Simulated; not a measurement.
# From PBEsol to G0W0: WSi2N4/WSi2N4 (MoSi2N4 type bilayer)

Aim: the quasiparticle gap of WSi2N4/WSi2N4 (MoSi2N4 type bilayer), starting from PBEsol.

Method: PBEsol, then G0W0 on it, plane waves, PAW.

## Step 1: Starting point

The cell holds 14 atoms: 2 W, 8 N and 4 Si. Its edges and angles: a = 2.910 Å, b = 2.910 Å, c = 61.400 Å, α = 90.0°, β = 90.0°, γ = 120.0°. It derives from N4Si2W1. Regions: layer 1 (WSi2N4), 7 atoms (1 W, 4 N and 2 Si); layer 2 (WSi2N4), 7 atoms (1 W, 4 N and 2 Si). Vacuum lies along c.

Structure file:

```xyz
14
Lattice="2.9100 0.0000 0.0000 -1.4550 2.5201 0.0000 0.0000 0.0000 61.4000" Properties=species:S:1:pos:R:3
W     0.0000    0.0000   25.6500
N     0.0000    1.6801   26.9000
N     0.0000    1.6801   24.4000
Si    0.0000    1.6801   28.6500
Si    0.0000    1.6801   22.6500
N     1.4550    0.8400   29.1500
N     1.4550    0.8400   22.1500
W     1.4550    0.8400   35.7500
N     0.0000    0.0000   37.0000
N     0.0000    0.0000   34.5000
Si    0.0000    0.0000   38.7500
Si    0.0000    0.0000   32.7500
N     0.0000    1.6801   39.2500
N     0.0000    1.6801   32.2500
```

The start is a generated structure, not a measured one. In the band run's own cell and settings the largest force is 0.09 eV/Å. Spin-orbit coupling is left out unless a step names it. The Coulomb interaction is cut off across the vacuum.

The logs state that the PAW files were generated under PBE.

## Step 2: Relaxing the structure

The structure is relaxed first.

This step: DFT, PBEsol-D3(BJ), plane waves, PAW; PAW set soft_1.

Input file input.yaml:

```yaml
crystal:
  lattice:
    - [2.91, 0.0, 0.0]
    - [-1.455, 2.520133925, 0.0]
    - [0.0, 0.0, 61.4]
  atoms:
    - { symbol: W, position: [0.0, 0.0, 0.417752443] }
    - { symbol: "N", position: [0.3333333333, 0.6666666667, 0.4381107492] }
    - { symbol: "N", position: [0.3333333333, 0.6666666667, 0.3973941368] }
    - { symbol: Si, position: [0.3333333333, 0.6666666667, 0.4666123779] }
    - { symbol: Si, position: [0.3333333333, 0.6666666667, 0.3688925081] }
    - { symbol: "N", position: [0.6666666667, 0.3333333333, 0.4747557003] }
    - { symbol: "N", position: [0.6666666667, 0.3333333333, 0.3607491857] }
    - { symbol: W, position: [0.6666666667, 0.3333333333, 0.582247557] }
    - { symbol: "N", position: [0.0, 0.0, 0.6026058632] }
    - { symbol: "N", position: [0.0, 0.0, 0.5618892508] }
    - { symbol: Si, position: [0.0, 0.0, 0.6311074919] }
    - { symbol: Si, position: [0.0, 0.0, 0.5333876221] }
    - { symbol: "N", position: [0.3333333333, 0.6666666667, 0.6392508143] }
    - { symbol: "N", position: [0.3333333333, 0.6666666667, 0.5252442997] }
  periodic: [true, true, false]
kpoints:
  mp_grid: { grid: [9, 9, 1] }
hamiltonian:
  xc: pbesol
  dispersion: d3bj
  pseudopotentials: { kind: paw, paw: { folder: soft_1 }, xc_functional: pbe }
scf:
  occupations: { method: fermi_dirac, width: 0.02 }
relax:
  f_tol: 0.01
  max_steps: 100
  cell: {}
```

Launch:

```sh
dft run input.yaml --threads 3 --pin off --max-ram 92160MiB --backend cuda --events-out ev --progress --plain --runs-dir out --devices 1 --max-vram 13GiB
```

Numbers of over 12 decimals in the logs are rounded to 6 here.

Log:

```text
GPUs: using 1 of 1 available (devices: 1).
Engine: dft, x86_64-unknown-linux-gnu
Pseudopotentials: kind: paw
Pseudopotential: W, paw, valence charge 14, recommended cutoff 420 eV (normal), soft_1/W.paw
Pseudopotential: N, paw, valence charge 5, recommended cutoff 420 eV (normal), soft_1/N.paw
Pseudopotential: Si, paw, valence charge 4, recommended cutoff 420 eV (normal), soft_1/Si.paw
Functional definition: PBEsol
  exchange = pbesol_x
  correlation = pbesol_c
device memory: the entry about to start is reckoned to put 4.8 GiB on a device that reports 30.2 GiB free (of which the cap on the GPU budget leaves the run 13.0 GiB)
GPU FFT provider: cuFFT
GPU libraries: cuBLAS 13.8.2, cuFFT 12.4.0, cuSOLVER 12.3.4
Crystal: 14 atoms, lattice volume = 450.282 Å³
Basis set: ecut = 420 eV, 8761 PW (Γ), exchange–correlation on 40×40×864 points (8 copies of the dense FFT grid, shifted against one another)
Bands: 56, of which v1, the nominal top of the filled ones, is band 42 counted from 1 (41 counted from 0)
Symmetry: 6 space group operations
Space group: P3m1 (ITA 156), of the structure as read, at distance tolerance 7.7e-5 Å
k-points: 12 of 81 (time reversal used)
Non-local potential: W, projectors of the file, l = 0: 3, l = 1: 2, l = 2: 2, l = 3: 1
Non-local potential: N, projectors of the file, l = 0: 2, l = 1: 2, l = 2: 1
Non-local potential: Si, projectors of the file, l = 0: 2, l = 1: 2, l = 2: 1
PAW form: soft (Blöchl's): semilocal exchange-correlation on the pseudo side does not see the compensation charge
PAW frozen core: W, regenerated for the run's functional, and the local potential with it (the file was generated under x = pbe(κ = 0.804, μ = 0.219515), c = pbe(β = 0.066725))
PAW frozen core: N, regenerated for the run's functional, and the local potential with it (the file was generated under x = pbe(κ = 0.804, μ = 0.219515), c = pbe(β = 0.066725))
PAW frozen core: Si, regenerated for the run's functional, and the local potential with it (the file was generated under x = pbe(κ = 0.804, μ = 0.219515), c = pbe(β = 0.066725))
PAW one-centre angular grid: W, 590 points (default); XC on 64 Gauss nodes
PAW one-centre angular grid: N, 110 points (default); XC on 64 Gauss nodes
PAW one-centre angular grid: Si, 110 points (default); XC on 64 Gauss nodes
Initial density: superposition of atomic densities (neutral atoms: chi_scale 0, normalization atom)
Initial wavefunctions: pseudopotential atomic-orbital guess
GPU buffer pool allocated for 172800 grid points (all kernels)
GPU transforms: local potential and band sums: pruned to the plane-wave sphere, on 20×20×432
Functional: x = pbesol(κ = 0.804, μ = 0.123457), c = pbesol(β = 0.046)
SCF iter   1: F=—  HF=-26061.014339 eV  |F-HF|=—  |Δ(HF+E_count)|=         —  Δρ=9.74e-2  dr2=4.72e1  ethr=3.10e-3  ⟨swp⟩=13.8  Hψ=5452  notcnv=0  defer=21
preconditioner: auto → Resta (q_TF=auto, 2.062 Å⁻¹)  ε∞=2.1  [insulator: Δε(μ)=2.294 eV  Ē_g=13.551 eV  σ=0.020 eV  W_gap=1.00  n_scr=40 (ndim 8)  ℏωp=14.4 eV  f_vac=0.661  D(μ)=0.00/eV (n_scr^D=0)  ε∞_Penn≈2.1  vacuum switching on, ρ_ref=1.3e-2 e/Å³]
SCF iter   2: F=—  HF=-26049.008179 eV  |F-HF|=—  |Δ(HF+E_count)|=    1.20e1  Δρ=4.31e-2  dr2=9.15e0  ethr=3.10e-3  ⟨swp⟩=5.6  Hψ=2427  notcnv=0  defer=86
SCF iter   3: F=—  HF=-26047.488033 eV  |F-HF|=—  |Δ(HF+E_count)|=    1.52e0  Δρ=1.78e-2  dr2=1.09e0  ethr=3.10e-3  ⟨swp⟩=4.8  Hψ=1713  notcnv=0  defer=96
SCF iter   4: F=—  HF=-26047.302879 eV  |F-HF|=—  |Δ(HF+E_count)|=   1.85e-1  Δρ=7.66e-3  dr2=1.58e-1  ethr=1.30e-3  ⟨swp⟩=3.2  Hψ=1063  notcnv=0  defer=96
SCF iter   5: F=—  HF=-26047.291502 eV  |F-HF|=—  |Δ(HF+E_count)|=   1.14e-2  Δρ=1.14e-3  dr2=1.13e-2  ethr=1.88e-4  ⟨swp⟩=3.3  Hψ=1260  notcnv=0  defer=96
SCF iter   6: F=—  HF=-26047.290481 eV  |F-HF|=—  |Δ(HF+E_count)|=   1.02e-3  Δρ=4.57e-4  dr2=9.56e-4  ethr=1.34e-5  ⟨swp⟩=4.8  Hψ=1599  notcnv=0  defer=96
SCF iter   7: F=—  HF=-26047.290549 eV  |F-HF|=—  |Δ(HF+E_count)|=   6.82e-5  Δρ=2.16e-4  dr2=4.72e-4  ethr=1.14e-6  ⟨swp⟩=3.3  Hψ=1385  notcnv=0  defer=96
SCF iter   8: F=—  HF=-26047.290453 eV  |F-HF|=—  |Δ(HF+E_count)|=   9.64e-5  Δρ=1.22e-4  dr2=2.05e-4  ethr=5.62e-7  ⟨swp⟩=3.1  Hψ=1035  notcnv=0  defer=96
SCF iter   9: F=—  HF=-26047.290543 eV  |F-HF|=—  |Δ(HF+E_count)|=   9.00e-5  Δρ=3.17e-5  dr2=3.44e-6  ethr=2.44e-7  ⟨swp⟩=3.2  Hψ=1142  notcnv=0  defer=96
SCF iter  10: F=—  HF=-26047.290749 eV  |F-HF|=—  |Δ(HF+E_count)|=   2.06e-4  Δρ=1.57e-5  dr2=1.66e-6  ethr=4.10e-9  ⟨swp⟩=3.4  Hψ=1584  notcnv=0  defer=96
SCF iter  11: F=—  HF=-26047.290749 eV  |F-HF|=—  |Δ(HF+E_count)|=   3.38e-8  Δρ=5.78e-6  dr2=1.21e-7  ethr=1.98e-9  ⟨swp⟩=2.8  Hψ=1111  notcnv=0  defer=96
SCF iter  12: F=-26047.290749 eV  HF=-26047.290749 eV  |F-HF|=1.39e-8  |Δ(HF+E_count)|=   1.09e-7  Δρ=2.20e-6  dr2=1.83e-8  ethr=1.19e-10  ⟨swp⟩=7.2  Hψ=3167  notcnv=0
SCF 1 converged in 12 iterations: F = -26047.290749 eV  dr2 = 1.83e-8
  greatest PAW one-centre occupation: 0.999 electrons in one spin orbital (limit 2), on the W atom at site 7 (counted from 0), in its partial waves of l = 0
[...]
relax step   4: F+E_penalty+E_count = -26047.40425605 eV  Δ(F+E_penalty+E_count) = -7.726e-4 eV  max|allowed force component| = 2.747e-2 eV/Å  Δτ_max = 0.0235 Å  P = +0.156 N/m  Ω = 441.998 Å³  energy of the carried Pulay correction = +4.915e-3 eV  fix = [c, alpha, beta]  reactions: c +0.000 N/m  (9 SCF iters, dr2 threshold 3.93e-7 eV, accepted)
relax step   5: F+E_penalty+E_count = -26047.40428031 eV  Δ(F+E_penalty+E_count) = -2.426e-5 eV  max|allowed force component| = 4.519e-3 eV/Å  Δτ_max = 0.0054 Å  P = +0.016 N/m  Ω = 442.171 Å³  energy of the carried Pulay correction = +4.811e-3 eV  fix = [c, alpha, beta]  reactions: c +0.000 N/m  (7 SCF iters, dr2 threshold 4.72e-8 eV, accepted)
relax step   6: F+E_penalty+E_count = -26047.39995851 eV  Δ(F+E_penalty+E_count) = +4.322e-3 eV  max|allowed force component| = 4.637e-3 eV/Å  Δτ_max = 0.0000 Å  P = -0.114 N/m  Ω = 442.171 Å³  fix = [c, alpha, beta]  reactions: c -0.000 N/m  stress off target by 1.14e-1 N/m on what of the cell is left free  SCF on the basis re-selected at this cell (its energy is not comparable with the rows above)  (8 SCF iters)
relax step   7: F+E_penalty+E_count = -26047.40001266 eV  Δ(F+E_penalty+E_count) = -5.416e-5 eV  max|allowed force component| = 3.959e-4 eV/Å  Δτ_max = 0.0014 Å  P = -0.001 N/m  Ω = 442.095 Å³  energy of the carried Pulay correction = +4.526e-5 eV  fix = [c, alpha, beta]  reactions: c -0.000 N/m  (7 SCF iters, dr2 threshold 4.45e-9 eV, accepted)
relax step   8: F+E_penalty+E_count = -26047.39997618 eV  Δ(F+E_penalty+E_count) = +3.648e-5 eV  max|allowed force component| = 4.123e-4 eV/Å  Δτ_max = 0.0000 Å  P = -0.001 N/m  Ω = 442.095 Å³  fix = [c, alpha, beta]  reactions: c -0.000 N/m  stress off target by 1.42e-3 N/m on what of the cell is left free  SCF on the basis re-selected at this cell (its energy is not comparable with the rows above)  (7 SCF iters)
basis re-selected at this cell: Δ(F+E_penalty+E_count) = +3.648e-5 eV, ΔP = -0.001 N/m vs the last step (what re-selecting the basis moved, of the pressure what is left beyond the Pulay correction that the steps carried, after the strain that the cell walked since its last selection, with what the two solves' SCF thresholds leave and, on support functions, any second-order correction that the steps lacked; it is no m [...]
SCF converged after 7 iterations
Free energy (F): -26047.399976 eV
Harris-Foulkes:  -26047.399976 eV  (|F-HF|=2.36e-10)
Internal energy: -26047.399976 eV  (E = F + TS)
E sigma→0 (E₀):  -26047.399976 eV
Fermi energy:    -4.126833 eV
--- Per-component energies (eV) ---
  E_band       = -1731.314047
  E_kinetic    = 2077.026844
  E_local      = -817110.083583  (includes V_loc(G=0)·N_el)
  E_nonlocal   = 320.518614
  E_hartree    = 407374.780271
  E_xc         = -1237.889261
  E_vxc        = -1268.074169  (∫ρ·V_xc dr)
  E_paw        = -19881.971883  (= ΣΔE_a)
  E_vpaw       = -500.270256  (= ΣTr[D̂ρ^β])
  E_aug_tail   = 0.007226  (compensation charges beyond the density's cutoff)
  E_ewald      = 402412.695731
  E_disp       = -3.278684  (pairwise vdW)
  E_core_change = 0.794749  (= ΣΔE_core)
  E_smearing   = -0.000000  (= −TS)
  E_closure    = 0.000000  (closes the sum)
  Σ components = -26047.399976   (vs F -26047.399976, Δ=0.00e0)
--- Forces (eV/Å), atoms counted from 1 ---
  atom   1  W      0.00000000     0.00000000    -0.00023296
  atom   2  N     -0.00000000    -0.00000000    -0.00006065
  atom   3  N     -0.00000000    -0.00000000    -0.00011709
  atom   4  Si    -0.00000000    -0.00000000    -0.00040211
  atom   5  Si    -0.00000000    -0.00000000     0.00010784
  atom   6  N      0.00000000     0.00000000    -0.00000952
  atom   7  N      0.00000000     0.00000000    -0.00013138
  atom   8  W      0.00000000     0.00000000     0.00022484
  atom   9  N     -0.00000000    -0.00000000     0.00011664
  atom  10  N     -0.00000000    -0.00000000     0.00006585
  atom  11  Si    -0.00000000    -0.00000000    -0.00010859
  atom  12  Si    -0.00000000    -0.00000000     0.00041228
  atom  13  N      0.00000000     0.00000000     0.00013070
  atom  14  N      0.00000000     0.00000000     0.00000408
  max |Σ_I F_I| component: 7.29e-8 eV/Å
--- 2D stress c σ (N/m, compression-positive) ---
       -0.001416      -0.000000      -0.000000
       -0.000000      -0.001416      -0.000000
       -0.000000      -0.000000      -0.000000
  P = ½ c Tr σ = -0.0014 N/m
--- Band table (eV; the first three rows and the last of 12) ---
  k-point 0: bands = [... 38 lower, -7.9464, -7.4663, -5.2782, -5.0370, -2.3273, -2.3273, -2.1096, -2.1096, ... 10 higher]
  k-point 1: bands = [... 38 lower, -7.8075, -7.4172, -5.5768, -5.3554, -2.5210, -2.3243, -2.2895, -2.1063, ... 10 higher]
  k-point 2: bands = [... 38 lower, -7.9440, -7.5073, -6.4000, -6.1819, -2.3532, -2.2258, -2.1225, -2.0075, ... 10 higher]
  k-point 11: bands = [... 38 lower, -7.8893, -7.6745, -5.6411, -5.4219, -3.2028, -2.9840, -0.5418, -0.3106, ... 10 higher]
  ° read free of the cell's end (the report's vacuum.weakly_bound_levels)
--- Relaxed structure (6 steps of the walk, 6 accepted, 2 SCFs on fresh bases) ---
  F+E_penalty+E_count = -26047.39997618 eV   max|allowed force component| = 4.123e-4 eV/Å   (the final SCF, on the basis selected at the relaxed cell)
  cell:  # Å, volume = 442.0951 Å³
    - [2.883423, 0, 0]
    - [-1.441712, 2.497118, 0]
    - [0, 0, 61.4]
  atoms:
    - { symbol: W, position: [5.286776308469703e-18, 3.9650822303425396e-18, 0.420766] }
    - { symbol: N, position: [0.333333, 0.666667, 0.440983] }
    - { symbol: N, position: [0.333333, 0.666667, 0.400531] }
    - { symbol: Si, position: [0.333333, 0.666667, 0.469215] }
    - { symbol: Si, position: [0.333333, 0.666667, 0.372273] }
    - { symbol: N, position: [0.666667, 0.333333, 0.477347] }
    - { symbol: N, position: [0.666667, 0.333333, 0.364005] }
    - { symbol: W, position: [0.666667, 0.333333, 0.579236] }
    - { symbol: N, position: [5.286776308469695e-18, 3.965082230342527e-18, 0.599472] }
    - { symbol: N, position: [5.286776308469697e-18, 3.965082230342527e-18, 0.559022] }
    - { symbol: Si, position: [5.286776308469702e-18, 3.965082230342535e-18, 0.627731] }
    - { symbol: Si, position: [5.2867763084697015e-18, 3.965082230342535e-18, 0.530793] }
    - { symbol: N, position: [0.333333, 0.666667, 0.635998] }
    - { symbol: N, position: [0.333333, 0.666667, 0.522627] }
```

Run time: 33 s. Hardware: 1 × NVIDIA H100 80GB HBM3 (shared by 6 runs) with 3 threads of AMD EPYC 7R13 (Zen 3), shared host; peak memory 1 GiB; 73 s of CPU time.

The steps of the relaxation:

```csv
step,energy less that of the first step (eV),largest force component (eV/Å),volume (Å³)
1,0.0000,0.3084,450.28
2,-0.1019,0.2676,443.60
3,-0.1127,0.0793,442.03
4,-0.1135,0.0275,442.00
5,-0.1135,0.0045,442.17
6*,-0.1092,0.0046,442.17
7,-0.1093,0.0004,442.10
8*,-0.1092,0.0004,442.10
```

Relaxation steps marked * repeat the geometry before them on a plane-wave basis chosen anew for their cell, so energy and pressure can jump there.

The run keeps the 6 symmetry operations that it works with, so distortions that break them were not tested.

```csv
cell as run,before,after,change
a (Å),2.910,2.883,-0.9 %
b (Å),2.910,2.883,-0.9 %
```

The atoms that moved most (Å, along periodic axes as changes of fractional coordinates times the final cell, across vacuum about the mean position):

```csv
atom,dx,dy,dz,length
Si5,0.000,0.000,0.208,0.208
Si11,0.000,0.000,-0.207,0.207
N7,0.000,0.000,0.200,0.200
N13,0.000,0.000,-0.200,0.200
N3,0.000,0.000,0.193,0.193
N9,0.000,0.000,-0.192,0.192
W1,0.000,0.000,0.185,0.185
W8,0.000,0.000,-0.185,0.185
```

The relaxed structure:

```cif
data_structure
_symmetry_space_group_name_H-M 'P 1'
_symmetry_Int_Tables_number 1
_cell_length_a 2.8834
_cell_length_b 2.8834
_cell_length_c 61.4000
_cell_angle_alpha 90.000
_cell_angle_beta 90.000
_cell_angle_gamma 120.000
_cell_volume 442.10
loop_
_atom_site_label
_atom_site_type_symbol
_atom_site_fract_x
_atom_site_fract_y
_atom_site_fract_z
_atom_site_occupancy
W1 W 0.00000 0.00000 0.42077 1
N2 N 0.33333 0.66667 0.44098 1
N3 N 0.33333 0.66667 0.40053 1
Si4 Si 0.33333 0.66667 0.46922 1
Si5 Si 0.33333 0.66667 0.37227 1
N6 N 0.66667 0.33333 0.47735 1
N7 N 0.66667 0.33333 0.36401 1
W8 W 0.66667 0.33333 0.57924 1
N9 N 0.00000 0.00000 0.59947 1
N10 N 0.00000 0.00000 0.55902 1
Si11 Si 0.00000 0.00000 0.62773 1
Si12 Si 0.00000 0.00000 0.53079 1
N13 N 0.33333 0.66667 0.63600 1
N14 N 0.33333 0.66667 0.52263 1
```

The program's warnings for this run: band table not solved further.

(Part 1 of 3 ends here.)

[Paths, hosts, dates, memory and timing lines, banners, echoed tables and standing remarks are left out of the program output.]

[Logs are printed without paths, hosts, clocks, repeated set-up lines and the standing remarks that a program may print on its own settings, such as how far it seeks lower states.]

[Runs of the session that timed out or met a known fault of the program may be left out.]

[Cells called generated may have been cut or substituted from an entry of the Crystallography Open Database or the Materials Project.]

[Hosts, paths, dates, database ids (printed as entryN), source tags and the programs' standing remarks are cut or masked in the printed files.]
